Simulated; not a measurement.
# Charge trapping in a frame of ionic liquid ethylpyridinium triflate with water from 350 K (113 atoms), part 3 of 5

Aim: add and remove one electron in a frame of ionic liquid ethylpyridinium triflate with water from 350 K (113 atoms), with atoms held and relaxed, and read trapping energy and localisation.

Kohn-Sham DFT, PBEsol, PAW (set soft_2), plane waves.

The cell: 32 C, 4 N, 46 H, 15 O, 4 S and 12 F. The network of contacts between molecules at the start is that of the classical potential that made the cell. Only the Γ point is sampled, in a cell whose shortest periodic width is 11 Å. The liquid is relaxed first.

So far. Step 2 (Single point at the start): The r.m.s. force at the start is 1.1 eV/Å. Step 3 (Relaxation): The relaxation converged after 48 steps, 6.82 eV below its start, with a largest force component of 0.058 eV/Å.

## 5. An extra electron, atoms held

The electron count changes by one with the atoms held: a vertical process, on a uniform background, with spin and a narrow Fermi–Dirac smearing. Its energy against the neutral cell hangs on the program's zero of potential.

The input, input.yaml:

```yaml
crystal:
  lattice:
    - [10.77875, 0.0, 0.0]
    - [0.0, 10.77875, 0.0]
    - [0.0, 0.0, 10.77875]
  atoms:
    [... the 113 atom lines of step 4 ...]
total_charge: -1
kpoints:
  mp_grid: { grid: [1, 1, 1] }
hamiltonian:
  xc: pbesol
scf:
  occupations: { method: fermi_dirac, width: 0.01 }
  lower_state_search: "off"
output:
  forces: true
  stress: true
  populations: true
  dos:
    method: { smearing: { sigma: 0.08 } }
    de: 0.1
    projected: { site_lists: { C: [C], F: [F], H: [H], "N": ["N"], O: [O] } }
  eigenvalues: true
  write_density: true
  write_potential: true
  volumetric_format: npy
magnetization:
  spin_polarized: true
  initial_magnetization: 1
```

Run with:

```sh
dft run input.yaml --threads 4 --pin off --max-ram 8192MiB --backend cpu --events-out ev --progress --plain --runs-dir out
```

Numbers of over 12 decimals in the logs are rounded to 6 here.

The log of the run:

```text
[...]
Crystal: 113 atoms, lattice volume = 1252.291 Å³
Basis set: ecut = 420 eV, 24405 PW (Γ), exchange–correlation on 150×150×150 points (8 copies of the dense FFT grid, shifted against one another)
Bands: 310, of which v1, the nominal top of the filled ones, is band 197 counted from 1 (196 counted from 0)
Symmetry: 1 space group operations
[...]
k-points: 1
[... 18 lines on functional and potentials left out ...]
Starting moments: Σ|m| = 1 μB on 113 of 113 sites
[...]
SCF iter   1: F=—  HF=-31728.484232 eV  |F-HF|=—  |Δ(HF+E_count)|=         —  Δρ=5.84e-2 (↑5.83e-2 ↓5.84e-2)  dr2=1.59e2  dr2_m=6.95e-2  M=1.000 μB ∫|m|=1.026 μB  β_m=1.00  ethr=3.10e-3  ⟨swp⟩=5.0  Hψ=2560  notcnv=0  defer=158
[...]
spin=Collinear: Resta preconditioning applied to the charge; magnetization (m = ρ↑ − ρ↓) channel mixes plain (no charge-response kernel on spin).
SCF iter   2: F=—  HF=-31693.657744 eV  |F-HF|=—  |Δ(HF+E_count)|=         —  Δρ=3.50e-2 (↑3.50e-2 ↓3.44e-2)  dr2=5.47e1  dr2_m=1.25e-1  M=0.809 μB ∫|m|=0.982 μB  β_m=0.30  ethr=3.10e-3  ⟨swp⟩=2.0  Hψ=1098  notcnv=0  defer=212
[...]
SCF iter  15: F=—  HF=-31675.848802 eV  |F-HF|=—  |Δ(HF+E_count)|=   9.98e-2  Δρ=2.85e-3 (↑2.85e-3 ↓8.30e-4)  dr2=5.77e-1  dr2_m=1.27e-2  M=1.000 μB ∫|m|=1.171 μB  β_m=0.30  ethr=2.07e-4  ⟨swp⟩=1.5  Hψ=415  notcnv=0  defer=212
[...]
spin-set hold released at iteration 15 (site moments' squared step at or under half its running peak, from the soft ceiling on): the magnetisation degrees of freedom join the quasi-Newton model from the next iteration; the mixer history was flushed
SCF iter  16: F=—  HF=-31675.828163 eV  |F-HF|=—  |Δ(HF+E_count)|=   2.06e-2  Δρ=4.09e-3 (↑4.09e-3 ↓5.97e-4)  dr2=5.52e-1  dr2_m=5.15e-2  M=1.000 μB ∫|m|=1.190 μB  β_m=0.24  ethr=1.47e-4  ⟨swp⟩=2.0  Hψ=727  notcnv=0  defer=212
SCF iter  17: F=—  HF=-31675.804312 eV  |F-HF|=—  |Δ(HF+E_count)|=   2.39e-2  Δρ=4.91e-3 (↑4.91e-3 ↓5.13e-4)  dr2=9.51e-1  dr2_m=7.38e-2  M=0.998 μB ∫|m|=1.195 μB  β_m=0.19  ethr=1.41e-4  ⟨swp⟩=2.0  Hψ=415  notcnv=0  defer=212
[...]
SCF iter  34: F=-31675.788445 eV  HF=-31675.788445 eV  |F-HF|=3.56e-9  |Δ(HF+E_count)|=   1.58e-8  Δρ=4.19e-7 (↑4.19e-7 ↓1.93e-7)  dr2=5.33e-9  dr2_m=6.23e-10  M=1.000 μB ∫|m|=1.157 μB  β_m=0.51  ethr=2.54e-11  ⟨swp⟩=21.0  Hψ=5547  notcnv=0
SCF iter  35: F=-31675.788445 eV  HF=-31675.788445 eV  |F-HF|=2.71e-9  |Δ(HF+E_count)|=  2.62e-10  Δρ=2.87e-7 (↑2.87e-7 ↓9.69e-8)  dr2=3.55e-9  dr2_m=2.25e-10  M=1.000 μB ∫|m|=1.157 μB  ethr=1.36e-12  ⟨swp⟩=5.0  Hψ=2888  notcnv=0
SCF 1 converged in 35 iterations: F = -31675.788445 eV  dr2 = 3.55e-9
[...]
SCF converged after 35 iterations
Magnetization: 1.0000 μB (197.0000 up, 196.0000 down)
Absolute magnetization: 1.1572 μB (∫|ρ↑−ρ↓|, with the PAW one-centre terms)
[...]
Per-site moments (μB) at R_I (Å): [(0.000897302, 0.453493), (-0.000719198, 0.453605), (0.034482, 0.555347), (0.00939202, 0.452013), (0.000243394, 0.450280), [...]
Free energy (F): -31675.788445 eV
[...]
Internal energy: -31675.775973 eV  (E = F + TS)
E sigma→0 (E₀):  -31675.782209 eV
Entropy (-TS):   -0.012472 eV (-0.110 meV/atom)
Fermi energy:    3.132346 eV
[...]
Σ components = -31675.788445   (vs F -31675.788445, Δ=0.00e0)
--- Forces (eV/Å), atoms counted from 1 ---
  atom   1  C      0.06623440     0.02506372    -0.01102844
  atom   2  C     -0.16323634    -0.10721280     0.10934377
  atom   3  N      0.33801551     0.38306520    -0.28195867
  atom   4  C      0.06076236    -0.58312612     0.25569515
[...]
atom 113  H     -0.00690150    -0.04052975    -0.01186442
  max |Σ_I F_I| component: 2.16e-5 eV/Å
--- Stress (GPa, compression-positive) ---
        0.625264      -0.335155      -0.106008
       -0.335155       0.471633       0.100393
       -0.106010       0.100394       0.463939
  P = ⅓ Tr σ = 0.5203 GPa (5.203 kbar)
--- Band table (eV) ---
[...]
--- Löwdin populations: 113 sites ---
  site symbol       q [e]    m [muB]
     0      C      4.4788     0.0033
     1      C      4.1788    -0.0029
     2      N      4.9213     0.0620
[...]
112      H      0.6161     0.0000
  spilling = 0.014430 (of n_electrons = 393.000000)
```

Elapsed: 68 s, on 4 threads of Arm Neoverse V1, shared host; peak memory 2.3 GiB.

An extra electron, atoms held: the energy stands 2.99 eV above that of the reference, with a moment of 1.00 μB.

The levels nearest the highest filled one (over half full), pooled over k-points and spins:

```
level less the highest filled one (eV)  occupation
                                 -3.49           1
                                 -3.47           1
                                 -3.47           1
                                     0       0.686
                                0.0157       0.314
                                0.0873           0
                                 0.143           0
                                 0.172           0
```

Spin density in the ab plane at fractional z = 0.001, with atoms of N and H and O and C and F within 0.2 Å of it.

Ten even steps from '0' (-0.002 e/Å³) to '9' (0.052 e/Å³), each cell a mean:
```
000000000000000000012410022100
000000000000000000014630492000
000000000000000000012210471000
000000000000000000000000000000
000000000000000000000000025410
000000000000000000000000124310
000000000000000000000000012100
000000000000000000000000000000
000000000000000000000000000000
000000000000000000000000000000
000000000001000000000000000000
000000000012100000000000000000
000000001212100000000000000000
000000001341001100000000000000
000000000110000100000000000000
000000000000110000000000000000
000000000000110000000000000000
000000000000000000000000000000
000000000000000000000000000000
000000000000000000000000000000
000000000000000000000000000000
000000000000000000000000000010
000000000000000000000000000000
000000000000000000000000000000
```
Columns run along a (10.8 Å), rows up along b (10.8 Å). Atoms in or near the plane, at fractional coordinates: N at (0.84, 0.93), H at (0.93, 0.10), H at (0.99, 0.80), H at (0.69, 0.04), O at (0.06, 0.32), C at (0.84, 0.41), F at (0.34, 0.12).

## 6. An extra electron, atoms relaxed

The atoms now respond to the charge; the energy gained comes from screening by the atoms, from trapping if the charge localises, and from any strain left in the reference.

input.yaml, the sections that differ from step 5:

```yaml
output:
  forces: true
relax:
  f_tol: 0.05
  max_steps: 90
# crystal, total_charge, kpoints, hamiltonian, scf, magnetization: as in step 5
```

The log of the run:

```text
[...]
Crystal: 113 atoms, lattice volume = 1252.291 Å³
Basis set: ecut = 420 eV, 24405 PW (Γ), exchange–correlation on 150×150×150 points (8 copies of the dense FFT grid, shifted against one another)
Bands: 310, of which v1, the nominal top of the filled ones, is band 197 counted from 1 (196 counted from 0)
Symmetry: 1 space group operations
[...]
k-points: 1
[...]
Starting moments: Σ|m| = 1 μB on 113 of 113 sites
[...]
SCF iter   1: F=—  HF=-31728.484233 eV  |F-HF|=—  |Δ(HF+E_count)|=         —  Δρ=5.84e-2 (↑5.83e-2 ↓5.84e-2)  dr2=1.59e2  dr2_m=6.95e-2  M=1.000 μB ∫|m|=1.026 μB  β_m=1.00  ethr=3.10e-3  ⟨swp⟩=5.0  Hψ=2560  notcnv=0  defer=158
[...]
SCF iter   2: F=—  HF=-31693.657750 eV  |F-HF|=—  |Δ(HF+E_count)|=         —  Δρ=3.50e-2 (↑3.50e-2 ↓3.44e-2)  dr2=5.47e1  dr2_m=1.25e-1  M=0.809 μB ∫|m|=0.982 μB  β_m=0.30  ethr=3.10e-3  ⟨swp⟩=2.0  Hψ=1098  notcnv=0  defer=212
[...]
SCF iter  15: F=—  HF=-31675.848860 eV  |F-HF|=—  |Δ(HF+E_count)|=   9.98e-2  Δρ=2.86e-3 (↑2.86e-3 ↓8.30e-4)  dr2=5.79e-1  dr2_m=1.27e-2  M=1.000 μB ∫|m|=1.171 μB  β_m=0.30  ethr=2.07e-4  ⟨swp⟩=1.5  Hψ=415  notcnv=0  defer=212
[...]
SCF iter  17: F=—  HF=-31675.804917 eV  |F-HF|=—  |Δ(HF+E_count)|=   2.37e-2  Δρ=4.99e-3 (↑4.99e-3 ↓5.13e-4)  dr2=9.82e-1  dr2_m=7.60e-2  M=0.998 μB ∫|m|=1.196 μB  β_m=0.19  ethr=1.43e-4  ⟨swp⟩=2.0  Hψ=415  notcnv=0  defer=212
[...]
SCF iter  29: F=-31675.788429 eV  HF=-31675.788445 eV  |F-HF|=1.59e-5  |Δ(HF+E_count)|=   1.80e-5  Δρ=2.11e-5 (↑2.11e-5 ↓4.42e-6)  dr2=1.85e-5  dr2_m=1.23e-6  M=1.000 μB ∫|m|=1.157 μB  β_m=0.40  ethr=1.48e-8  ⟨swp⟩=2.0  Hψ=1257  notcnv=0
SCF iter  30: F=-31675.788444 eV  HF=-31675.788445 eV  |F-HF|=8.10e-7  |Δ(HF+E_count)|=   2.64e-7  Δρ=5.39e-6 (↑5.39e-6 ↓1.87e-6)  dr2=1.04e-6  dr2_m=1.04e-7  M=1.000 μB ∫|m|=1.157 μB  ethr=4.71e-9  ⟨swp⟩=1.0  Hψ=1036  notcnv=0
SCF 1 converged in 30 iterations: F = -31675.788444 eV  dr2 = 1.04e-6
[...]
relax step   1: F+E_penalty+E_count = -31675.78844429 eV  Δ(F+E_penalty+E_count) = +0.000e0 eV  max|allowed force component| = 6.527e-1 eV/Å  Δτ_max = 0.0000 Å  (30 SCF iters, dr2 threshold 6.25e-5 eV, accepted)
[... from here on, the SCF cycles and remarks between the steps are left out ...]
relax step   2: F+E_penalty+E_count = -31675.84637483 eV  Δ(F+E_penalty+E_count) = -5.793e-2 eV  max|allowed force component| = 3.514e-1 eV/Å  Δτ_max = 0.1057 Å  (15 SCF iters, dr2 threshold 2.66e-5 eV, accepted)
relax step   3: F+E_penalty+E_count = -31675.87300002 eV  Δ(F+E_penalty+E_count) = -2.663e-2 eV  max|allowed force component| = 1.429e-1 eV/Å  Δτ_max = 0.1113 Å  (14 SCF iters, dr2 threshold 7.72e-6 eV, accepted)
relax step   4: F+E_penalty+E_count = -31675.88332499 eV  Δ(F+E_penalty+E_count) = -1.032e-2 eV  max|allowed force component| = 1.258e-1 eV/Å  Δτ_max = 0.0832 Å  (13 SCF iters, dr2 threshold 3.38e-6 eV, accepted)
relax step   5: F+E_penalty+E_count = -31675.89123939 eV  Δ(F+E_penalty+E_count) = -7.914e-3 eV  max|allowed force component| = 1.067e-1 eV/Å  Δτ_max = 0.0904 Å  (16 SCF iters, dr2 threshold 2.62e-6 eV, accepted)
relax step   6: F+E_penalty+E_count = -31675.89548293 eV  Δ(F+E_penalty+E_count) = -4.244e-3 eV  max|allowed force component| = 6.327e-2 eV/Å  Δτ_max = 0.0640 Å  (13 SCF iters, dr2 threshold 8.19e-6 eV, accepted)
relax step   7: F+E_penalty+E_count = -31675.89977206 eV  Δ(F+E_penalty+E_count) = -4.289e-3 eV  max|allowed force component| = 5.322e-2 eV/Å  Δτ_max = 0.0895 Å  (18 SCF iters, accepted)
relax step   8: F+E_penalty+E_count = -31675.90323426 eV  Δ(F+E_penalty+E_count) = -3.462e-3 eV  max|allowed force component| = 6.978e-2 eV/Å  Δτ_max = 0.1249 Å  (16 SCF iters, accepted)
relax step   9: F+E_penalty+E_count = -31675.90557673 eV  Δ(F+E_penalty+E_count) = -2.342e-3 eV  max|allowed force component| = 6.249e-2 eV/Å  Δτ_max = 0.1227 Å  (12 SCF iters, dr2 threshold 3.45e-6 eV, accepted)
relax step  10: F+E_penalty+E_count = -31675.90868984 eV  Δ(F+E_penalty+E_count) = -3.113e-3 eV  max|allowed force component| = 6.690e-2 eV/Å  Δτ_max = 0.0391 Å  (10 SCF iters, dr2 threshold 3.13e-6 eV, accepted)
relax step  11: F+E_penalty+E_count = -31675.91085646 eV  Δ(F+E_penalty+E_count) = -2.167e-3 eV  max|allowed force component| = 6.675e-2 eV/Å  Δτ_max = 0.0406 Å  (10 SCF iters, dr2 threshold 3.59e-6 eV, accepted)
relax step  12: F+E_penalty+E_count = -31675.91239074 eV  Δ(F+E_penalty+E_count) = -1.534e-3 eV  max|allowed force component| = 5.973e-2 eV/Å  Δτ_max = 0.0431 Å  (10 SCF iters, dr2 threshold 4.44e-6 eV, accepted)
relax step  13: F+E_penalty+E_count = -31675.91331151 eV  Δ(F+E_penalty+E_count) = -9.208e-4 eV  max|allowed force component| = 3.458e-2 eV/Å  Δτ_max = 0.0350 Å  (10 SCF iters, dr2 threshold 2.86e-6 eV, accepted)
relax step  14: F+E_penalty+E_count = -31675.91331165 eV  Δ(F+E_penalty+E_count) = -1.373e-7 eV  max|allowed force component| = 3.459e-2 eV/Å  Δτ_max = 0.0000 Å  (4 SCF iters, accepted)
SCF converged after 4 iterations
Magnetization: 0.9999 μB (197.0000 up, 196.0000 down)
Absolute magnetization: 1.1552 μB (∫|ρ↑−ρ↓|, with the PAW one-centre terms)
[...]
Per-site moments (μB) at R_I (Å): [(0.0012123, 0.453439), (-0.000870451, 0.453601), (0.043562, 0.560280), (0.00927496, 0.451619), (0.0025589, 0.449976), [...]
Free energy (F): -31675.913312 eV
[...]
Internal energy: -31675.910835 eV  (E = F + TS)
E sigma→0 (E₀):  -31675.912073 eV
Entropy (-TS):   -0.002477 eV (-0.022 meV/atom)
Fermi energy:    2.951431 eV
[...]
Σ components = -31675.913312   (vs F -31675.913312, Δ=0.00e0)
--- Forces (eV/Å), atoms counted from 1 ---
  atom   1  C      0.00295081     0.00121003     0.00400785
  atom   2  C     -0.00163674     0.00042127    -0.00298504
  atom   3  N      0.00389649    -0.00456526     0.00497015
  atom   4  C      0.00705264    -0.00842724    -0.00124084
[...]
atom 113  H      0.00182536    -0.00141169    -0.00009386
  max |Σ_I F_I| component: 1.53e-4 eV/Å
--- Relaxed structure (14 steps of the walk, 14 accepted, 0 SCFs on fresh bases) ---
  F+E_penalty+E_count = -31675.91331165 eV   max|allowed force component| = 3.459e-2 eV/Å
  atoms:
    - { symbol: C, position: [0.861187, 0.043167, 0.809572] }
    - { symbol: C, position: [0.920074, 0.022082, 0.935589] }
    - { symbol: N, position: [0.847592, 0.934714, 0.010946] }
    - { symbol: C, position: [0.894326, 0.821059, 0.038832] }
[...]
- { symbol: H, position: [0.231144, 0.577521, 0.598041] }
```

It took 5.8 min on 4 threads; peak memory 2.3 GiB; 23 min of CPU time.

The relaxation converged after 14 steps, 0.125 eV below its start, with a largest force component of 0.035 eV/Å.

An extra electron, atoms relaxed: the energy stands 2.87 eV above that of the reference, with a moment of 1.00 μB.

[end of part 3 of 5]

[Logs are printed without paths, hosts, clocks, repeated set-up lines and the standing remarks that a program may print on its own settings, such as how far it seeks lower states.]

[Hosts, paths, dates, database ids (printed as entryN), source tags and the programs' standing remarks are cut or masked in the printed files.]
